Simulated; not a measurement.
# Simulated STM of Ir(110) with every third atom of each close-packed row removed, part 3 of 4

Aim: Tersoff-Hamann images and vacuum spectra of Ir(110) with every third atom of each close-packed row removed.

Plane-wave DFT, PBE, built-in PAW (the session's first sound run).

So far, work function, upper face (eV): step 2 (relaxation) 4.85; step 3 (band densities for the images) 4.84.

### Step 4. Another functional: hamiltonian.xc = "lda"

This step: plane-wave DFT, LDA, built-in PAW; Tersoff-Hamann images, but for the change named below.

The geometry is kept and the functional is LDA; other changes against the main runs: but for the change named below files.

File input.yaml:

```yaml
crystal:
  lattice:
    - [3.84, 0.0, 0.0]
    - [0.0, 8.1458701193, 0.0]
    - [0.0, 0.0, 22.4305800795]
  atoms:
    - { symbol: Ir, position: [0.0, 1.7e-09, 0.3789469541] }
    - { symbol: Ir, position: [0.0, 0.3333333317, 0.3789469541] }
    - { symbol: Ir, position: [0.0, 0.6666666667, 0.3789469541] }
    - { symbol: Ir, position: [0.5, 0.1666666667, 0.4394734771] }
    - { symbol: Ir, position: [0.5, 0.5000000017, 0.4394734771] }
    - { symbol: Ir, position: [0.5, 0.8333333317, 0.4394734771] }
    - { symbol: Ir, position: [0.0, -0.002733925, 0.4977590026] }
    - { symbol: Ir, position: [0.0, 0.3360672583, 0.4977590026] }
    - { symbol: Ir, position: [0.0, 0.6666666667, 0.5002814154] }
    - { symbol: Ir, position: [0.5, 0.1666666667, 0.5660596776] }
    - { symbol: Ir, position: [0.5, 0.5008002223, 0.5609302546] }
    - { symbol: Ir, position: [0.5, 0.832533111, 0.5609302546] }
    - { symbol: Ir, position: [0.0, 0.0021788833, 0.6142400366] }
    - { symbol: Ir, position: [0.0, 0.33115445, 0.6142400366] }
kpoints:
  mp_grid: { grid: [16, 8, 1] }
hamiltonian:
  xc: lda
scf:
  occupations: { method: fermi_dirac, width: 0.05 }
  convergence: { dr2_threshold: 1.0e-09 }
  n_extra_bands: 28
efield:
  axis: 3
  dipole_correction: true
  ramp_position: 0.97
  ramp_width: 0.06
output:
  band_densities: [{ e_range: [-0.4, 0] }, { e_range: [0, 0.4] }]
  write_potential: true
  write_density: true
  volumetric_format: npy
```

Command:

```bash
$ dft run input.yaml --threads 8 --pin off --max-ram 12288MiB --backend cpu --events-out ev --progress --plain --runs-dir out
```

Numbers of over 12 decimals in the logs are rounded to 6 here.

The log of the run:

```text
[...]
Crystal: 14 atoms, lattice volume = 701.632 Å³
Basis set: ecut = 420 eV, 13745 PW (Γ)
Bands: 147, of which v1, the nominal top of the filled ones, is band 119 counted from 1 (118 counted from 0)
Symmetry: 4 space group operations
[...]
k-points: 45 of 128
[...]
SCF iter   1: F=—  HF=-163272.113708 eV  |F-HF|=—  |Δ(HF+E_count)|=         —  Δρ=9.48e-3  dr2=4.01e0  ethr=1.77e-3  p=-0.025 e·Å  D=-6.50e-3 V/Å  ΔV_dip=0.15 eV  dr2_dipole=1.21e0  V_vac-E_F(+/−)=5.21/5.06 eV  ⟨swp⟩=7.8  Hψ=28374  notcnv=0  defer=225
[...]
SCF iter  12: F=-163272.012065 eV  HF=-163272.012065 eV  |F-HF|=7.28e-10  |Δ(HF+E_count)|=   2.10e-9  Δρ=1.10e-7  dr2=2.06e-10  ethr=1.00e-12  p=0.003 e·Å  D=8.09e-4 V/Å  ΔV_dip=-0.02 eV  dr2_dipole=5.50e-12  V_vac-E_F(+/−)=5.20/5.22 eV  ⟨swp⟩=15.3  Hψ=21902  notcnv=0
SCF 1 converged in 12 iterations: F = -163272.012065 eV  dr2 = 2.06e-10
[...]
SCF converged after 12 iterations
Free energy (F): -163272.012065 eV
[...]
Internal energy: -163271.833502 eV  (E = F + TS)
E sigma→0 (E₀):  -163271.922783 eV
Entropy (-TS):   -0.178563 eV (-12.755 meV/atom)
Fermi energy:    3.385035 eV
Dipole field:    D = 0.000810 V/Å  (p = 0.003143 e·Å, saw-weighted, corrected)
Work function:   Φ+ = 5.1990 eV   Φ− = 5.2172 eV
[...]
--- Band table (eV; the first three rows and the last of 45) ---
  k-point 0: bands = [... 115 lower, 3.2173, 3.3035, 3.3280, 3.4834, 3.5101, 3.6544, 3.7035, 3.7450, ... 24 higher]
  k-point 1: bands = [... 115 lower, 3.1597, 3.3224, 3.4198, 3.4278, 3.4911, 3.5009, 3.6599, 3.7437, ... 24 higher]
  k-point 2: bands = [... 115 lower, 3.1740, 3.2228, 3.4212, 3.4369, 3.5131, 3.5406, 3.6613, 3.8116, ... 24 higher]
  k-point 44: bands = [... 115 lower, 2.8972, 2.9084, 3.1939, 3.3195, 3.4056, 3.5391, 3.5633, 3.6583, ... 24 higher]
--- Band densities, each state counted as filled ---
  window                                       electrons  max residual (eV)  cut levels
  e_range: [-0.4, 0]                            8.109375             3.1e-6           0
  e_range: [0, 0.4]                             9.156250             2.8e-5           0
```

The job ended after 2.5 min (8 threads of Arm Neoverse V1, shared host; peak memory 6.7 GiB; 17 min of CPU time).

This step gave:

| Property | Result |
| --- | --- |
| energy at zero smearing | -163271.9228 eV |
| work function, upper face | 5.199 eV |
| dipole along the normal | 0.003143 e·Å |
| decay constant at -0.4 V | 1.286 Å⁻¹ |
| decay constant at +0.4 V | 1.185 Å⁻¹ |

Tip height over the top atom over a1 and a2. Constant current at the density 8.127e-05 e/Å^3, sample bias -0.4 V.

Values in Å, 12 rows by 16 columns, each cell a mean:
```
3.15 3.14 3.13 3.12 3.09 3.07 3.04 3.03 3.02 3.03 3.05 3.08 3.10 3.12 3.14 3.15
3.00 2.99 2.98 2.96 2.94 2.91 2.89 2.87 2.86 2.87 2.90 2.92 2.95 2.97 2.99 3.00
2.71 2.71 2.69 2.67 2.64 2.61 2.59 2.57 2.57 2.58 2.60 2.62 2.65 2.68 2.70 2.71
2.39 2.39 2.37 2.36 2.34 2.32 2.30 2.29 2.29 2.29 2.31 2.32 2.34 2.36 2.38 2.39
2.51 2.50 2.49 2.47 2.44 2.42 2.40 2.39 2.38 2.39 2.41 2.43 2.45 2.48 2.49 2.51
2.84 2.83 2.82 2.80 2.77 2.74 2.72 2.70 2.70 2.70 2.73 2.75 2.78 2.81 2.83 2.84
3.07 3.07 3.06 3.04 3.02 2.99 2.97 2.95 2.94 2.95 2.98 3.00 3.03 3.05 3.06 3.07
3.18 3.18 3.17 3.15 3.13 3.10 3.07 3.06 3.05 3.06 3.09 3.11 3.14 3.16 3.17 3.18
3.22 3.22 3.20 3.18 3.15 3.11 3.08 3.06 3.05 3.07 3.09 3.13 3.16 3.19 3.21 3.22
3.22 3.21 3.20 3.16 3.13 3.08 3.04 3.01 3.01 3.02 3.06 3.10 3.14 3.18 3.20 3.22
3.23 3.22 3.20 3.17 3.13 3.10 3.06 3.03 3.02 3.04 3.07 3.11 3.15 3.18 3.21 3.22
3.22 3.21 3.20 3.18 3.15 3.12 3.09 3.07 3.06 3.08 3.10 3.13 3.16 3.19 3.20 3.21
```
Columns: a1 from 0 to 0.963; rows upwards: a2 from 0 to 0.967.

Tip height over the top atom over a1 and a2. Constant current at the density 2.006e-04 e/Å^3, sample bias +0.4 V.

Ten even steps from '_' (1.96 Å) to '@' (3.32 Å), each cell a mean:
```
@@@@@@@@@@%%%%%%%%####################%%%%%%%%@@@@@@@@
%%%%%%%%%%%%%%########************########%%%%%%%%%%%%
##############********++++++++++++********############
**********++++++++====================++++++++********
============--------::::::::::::::::--------==========
::::::::::::............________............::::::::::
______________________________________________________
....________________________________________________..
::::::::::::::............................::::::::::::
==============--------::::::::::::--------============
**********++++++++====================++++++++********
##############********++++++++++++********############
%%%%%%%%%%%%%%########************########%%%%%%%%%%%%
@@@@@@@@@@%%%%%%%%####################%%%%%%%%@@@@@@@@
@@@@@@@@@@@@@@%%%%%%%%############%%%%%%%%@@@@@@@@@@@@
@@@@@@@@@@@@@@%%%%%%%%############%%%%%%%%@@@@@@@@@@@@
@@@@@@@@@@@@@@%%%%%%%%############%%%%%%%%@@@@@@@@@@@@
@@@@@@@@@@@@@@%%%%%%%%############%%%%%%%%@@@@@@@@@@@@
@@@@@@@@@@@@@@%%%%%%%%############%%%%%%%%@@@@@@@@@@@@
@@@@@@@@@@@@@@%%%%%%%%############%%%%%%%%@@@@@@@@@@@@
@@@@@@@@@@@@@@%%%%%%%%############%%%%%%%%@@@@@@@@@@@@
@@@@@@@@@@@@@@%%%%%%%%############%%%%%%%%@@@@@@@@@@@@
```
Columns: a1 from 0 to 0.963; rows upwards: a2 from 0 to 0.967.

The work function comes to 5.20 eV, +0.35 eV from the first level.

### Step 5. Another functional: hamiltonian.xc = "rpbe"

This step: plane-wave DFT, RPBE, built-in PAW; Tersoff-Hamann images, but for the change named below.

The geometry is kept and the functional is RPBE; other changes against the main runs: but for the change named below files.

input.yaml, as its differences from that of step 4:

```diff
@@ -23,3 +23,3 @@
 hamiltonian:
-  xc: lda
+  xc: rpbe
 scf:
```

The log of the run:

```text
[...]
Crystal: 14 atoms, lattice volume = 701.632 Å³
Basis set: ecut = 420 eV, 13745 PW (Γ)
Bands: 147, of which v1, the nominal top of the filled ones, is band 119 counted from 1 (118 counted from 0)
Symmetry: 4 space group operations
[...]
k-points: 45 of 128
[...]
SCF iter   1: F=—  HF=-167271.254962 eV  |F-HF|=—  |Δ(HF+E_count)|=         —  Δρ=9.16e-3  dr2=3.96e0  ethr=1.77e-3  p=-0.025 e·Å  D=-6.50e-3 V/Å  ΔV_dip=0.15 eV  dr2_dipole=1.18e0  V_vac-E_F(+/−)=4.81/4.66 eV  ⟨swp⟩=7.8  Hψ=28177  notcnv=0  defer=210
[...]
SCF iter  11: F=-167271.196409 eV  HF=-167271.196409 eV  |F-HF|=9.02e-10  |Δ(HF+E_count)|=   5.01e-9  Δρ=1.88e-7  dr2=7.25e-10  ethr=1.00e-12  p=-0.001 e·Å  D=-1.70e-4 V/Å  ΔV_dip=0.00 eV  dr2_dipole=9.95e-11  V_vac-E_F(+/−)=4.69/4.68 eV  ⟨swp⟩=15.4  Hψ=22714  notcnv=0
SCF 1 converged in 11 iterations: F = -167271.196409 eV  dr2 = 7.25e-10
[...]
SCF converged after 11 iterations
Free energy (F): -167271.196409 eV
[...]
Internal energy: -167271.020521 eV  (E = F + TS)
E sigma→0 (E₀):  -167271.108465 eV
Entropy (-TS):   -0.175888 eV (-12.563 meV/atom)
Fermi energy:    3.880990 eV
Dipole field:    D = -0.000163 V/Å  (p = -0.000633 e·Å, saw-weighted, corrected)
Work function:   Φ+ = 4.6881 eV   Φ− = 4.6844 eV
[...]
--- Band table (eV; the first three rows and the last of 45) ---
  k-point 0: bands = [... 115 lower, 3.7013, 3.7976, 3.8258, 3.9849, 4.0078, 4.1628, 4.2080, 4.2360, ... 24 higher]
  k-point 1: bands = [... 115 lower, 3.6542, 3.8212, 3.9140, 3.9253, 3.9896, 3.9929, 4.1520, 4.2475, ... 24 higher]
  k-point 2: bands = [... 115 lower, 3.6737, 3.7094, 3.9151, 3.9342, 4.0170, 4.0312, 4.1473, 4.3171, ... 24 higher]
  k-point 44: bands = [... 115 lower, 3.3835, 3.3914, 3.6983, 3.8141, 3.8990, 4.0565, 4.0596, 4.1620, ... 24 higher]
--- Band densities, each state counted as filled ---
  window                                       electrons  max residual (eV)  cut levels
  e_range: [-0.4, 0]                            8.109375             3.6e-6           0
  e_range: [0, 0.4]                             9.109375             4.7e-5           0
```

Wall time 2.5 min (8 threads); peak memory 6.7 GiB.

Numbers from this step:

```yaml
energy_at_zero_smearing: -167271.1085 eV
work_function_upper_face: 4.688 eV
dipole_along_the_normal: -6.33e-4 e·Å
decay_constant_at_minus_0p4_v: 1.206 Å⁻¹
decay_constant_at_plus_0p4_v: 1.101 Å⁻¹
```

Tip height over the top atom over a1 and a2. Constant current at the density 9.706e-05 e/Å^3, sample bias -0.4 V.

Ten even steps from '_' (2.21 Å) to '@' (3.25 Å), each cell a mean:
```
@@@@@@@@@@@@%%%%%%%%%%%%%%####%%%%%%%%%%%%%%@@@@@@@@@@
%%%%%%%%%%%%%%%%%%####################%%%%%%%%%%%%%%%%
##################********************################
**************++++++++++++++++++++++++++++************
==================--------------------================
::::::::::::::::........................::::::::::::::
______________________________________________________
______________________________________________________
::::::::::::::::::::................::::::::::::::::::
++++==============--------------------==============++
**************++++++++++++++++++++++++++++************
%%%%%%##############****************##############%%%%
%%%%%%%%%%%%%%%%%%####################%%%%%%%%%%%%%%%%
@@@@@@@@@@@@@@%%%%%%%%%%%%%%%%%%%%%%%%%%%%@@@@@@@@@@@@
@@@@@@@@@@@@@@@@%%%%%%%%%%%%%%%%%%%%%%%%@@@@@@@@@@@@@@
@@@@@@@@@@@@@@@@%%%%%%%%%%%%%%%%%%%%%%%%@@@@@@@@@@@@@@
@@@@@@@@@@@@@@@@%%%%%%%%########%%%%%%%%@@@@@@@@@@@@@@
@@@@@@@@@@@@@@%%%%%%%%############%%%%%%%%@@@@@@@@@@@@
@@@@@@@@@@@@@@%%%%%%%%############%%%%%%%%@@@@@@@@@@@@
@@@@@@@@@@@@@@@@%%%%%%%%########%%%%%%%%@@@@@@@@@@@@@@
@@@@@@@@@@@@@@@@%%%%%%%%%%%%%%%%%%%%%%%%@@@@@@@@@@@@@@
@@@@@@@@@@@@@@@@%%%%%%%%%%%%%%%%%%%%%%%%@@@@@@@@@@@@@@
```
Columns: a1 from 0 to 0.963; rows upwards: a2 from 0 to 0.967.

Tip height over the top atom over a1 and a2. Constant current at the density 2.239e-04 e/Å^3, sample bias +0.4 V.

Ten even steps from '_' (1.92 Å) to '@' (3.33 Å), each cell a mean:
```
@@@@@@@@@@%%%%%%%%####################%%%%%%%%@@@@@@@@
%%%%%%%%%%%%%%########************########%%%%%%%%%%%%
##############********++++++++++++********############
**********++++++++====================++++++++********
==============--------::::::::::::--------============
::::::::::::::............____............::::::::::::
______________________________________________________
....________________________________________________..
::::::::::::::::........................::::::::::::::
==============--------::::::::::::--------============
************++++++++================++++++++**********
################********++++++++********##############
%%%%%%%%%%%%%%########************########%%%%%%%%%%%%
@@@@@@@@@@%%%%%%%%%%################%%%%%%%%%%@@@@@@@@
@@@@@@@@@@@@@@%%%%%%%%############%%%%%%%%@@@@@@@@@@@@
@@@@@@@@@@@@@@@@%%%%%%############%%%%%%@@@@@@@@@@@@@@
@@@@@@@@@@@@@@@@%%%%%%############%%%%%%@@@@@@@@@@@@@@
@@@@@@@@@@@@@@%%%%%%%%############%%%%%%%%@@@@@@@@@@@@
@@@@@@@@@@@@@@%%%%%%%%############%%%%%%%%@@@@@@@@@@@@
@@@@@@@@@@@@@@@@%%%%%%############%%%%%%@@@@@@@@@@@@@@
@@@@@@@@@@@@@@@@%%%%%%############%%%%%%@@@@@@@@@@@@@@
@@@@@@@@@@@@@@%%%%%%%%############%%%%%%%%@@@@@@@@@@@@
```
Columns: a1 from 0 to 0.963; rows upwards: a2 from 0 to 0.967.

The work function comes to 4.69 eV, -0.16 eV from the first level.

### Step 6. Varying the input

This step: plane-wave DFT, PBE, built-in PAW; Tersoff-Hamann images.

A run with a changed input: it repeats the earlier run that gave the images with kpoints.mp_grid.grid from [16, 8, 1] to [4, 2, 1]; its output block differs too.

input.yaml, as its differences from that of step 5:

```diff
@@ -21,5 +21,5 @@
 kpoints:
-  mp_grid: { grid: [16, 8, 1] }
+  mp_grid: { grid: [4, 2, 1] }
 hamiltonian:
-  xc: rpbe
+  xc: pbe
 scf:
```

The log of the run:

```text
[...]
Crystal: 14 atoms, lattice volume = 701.632 Å³
Basis set: ecut = 420 eV, 13745 PW (Γ)
Bands: 147, of which v1, the nominal top of the filled ones, is band 119 counted from 1 (118 counted from 0)
Symmetry: 4 space group operations
[...]
k-points: 6 of 8
[...]
SCF iter   1: F=—  HF=-167081.938679 eV  |F-HF|=—  |Δ(HF+E_count)|=         —  Δρ=9.63e-3  dr2=3.99e0  ethr=1.77e-3  p=-0.025 e·Å  D=-6.50e-3 V/Å  ΔV_dip=0.15 eV  dr2_dipole=1.14e0  V_vac-E_F(+/−)=4.90/4.75 eV  ⟨swp⟩=7.8  Hψ=3732  notcnv=0  defer=29
[...]
SCF iter  13: F=-167081.866223 eV  HF=-167081.866223 eV  |F-HF|=1.46e-10  |Δ(HF+E_count)|=   3.06e-9  Δρ=1.91e-7  dr2=5.70e-10  ethr=1.00e-12  p=-0.002 e·Å  D=-4.59e-4 V/Å  ΔV_dip=0.01 eV  dr2_dipole=5.57e-11  V_vac-E_F(+/−)=4.86/4.85 eV  ⟨swp⟩=14.3  Hψ=3319  notcnv=0
SCF 1 converged in 13 iterations: F = -167081.866223 eV  dr2 = 5.70e-10
[...]
SCF converged after 13 iterations
Free energy (F): -167081.866223 eV
[...]
Internal energy: -167081.650132 eV  (E = F + TS)
E sigma→0 (E₀):  -167081.758178 eV
Entropy (-TS):   -0.216091 eV (-15.435 meV/atom)
Fermi energy:    3.734765 eV
Dipole field:    D = -0.000454 V/Å  (p = -0.001760 e·Å, saw-weighted, corrected)
Work function:   Φ+ = 4.8588 eV   Φ− = 4.8487 eV
[...]
--- Band table (eV; the first three rows and the last of 6) ---
  k-point 0: bands = [... 115 lower, 3.5825, 3.6711, 3.6897, 3.8425, 3.8677, 4.0264, 4.0845, 4.1134, ... 24 higher]
  k-point 1: bands = [... 115 lower, 3.4105, 3.4868, 3.7065, 3.8417, 3.8449, 3.9128, 3.9960, 4.1007, ... 24 higher]
  k-point 2: bands = [... 115 lower, 3.4532, 3.5081, 3.5745, 3.7139, 3.7357, 3.7932, 3.7952, 3.9180, ... 24 higher]
  k-point 5: bands = [... 115 lower, 3.2527, 3.2533, 3.5596, 3.6742, 3.7666, 3.9118, 3.9274, 4.0322, ... 24 higher]
--- Band densities, each state counted as filled ---
  window                                       electrons  max residual (eV)  cut levels
  e_range: [-0.4, 0]                            9.000000             1.5e-6           0
  e_range: [0, 0.4]                             8.750000             1.0e-5           0
```

It took 26 s on 8 threads; peak memory 2.3 GiB; 98 s of CPU time.

```
                                    quantity   this run  earlier run  difference
              work function, upper face (eV)      4.859        4.845       0.014
               dipole along the normal (e·Å)  -0.001760      7.86e-4     -0.0025
              decay constant at -0.4 V (Å⁻¹)      1.213        1.231      -0.018
corrugation at -0.4 V, setpoint from 3 Å (Å)      1.125        1.051       0.074
              decay constant at +0.4 V (Å⁻¹)      1.117        1.130      -0.013
corrugation at +0.4 V, setpoint from 3 Å (Å)      1.232        1.403       -0.17
```

What moves beyond 0.01 in its unit (for the dipole 0.5 % and 5e-5 e·Å, for corrugations under 0.1 Å a tenth of their size): dipole along the normal (-0.00255 e·Å), corrugation at +0.4 V, setpoint from 3 Å (-0.171 Å), corrugation at -0.4 V, setpoint from 3 Å (+0.0741 Å), decay constant at -0.4 V (-0.0183 Å⁻¹) and work function, upper face (+0.0141 eV), among others.

The change shows in the results, which are not taken further.

(Continued in part 4 of 4.)

[Logs are printed without paths, hosts, clocks, repeated set-up lines and the standing remarks that a program may print on its own settings, such as how far it seeks lower states.]

[Hosts, paths, dates, database ids (printed as entryN), source tags and the programs' standing remarks are cut or masked in the printed files.]
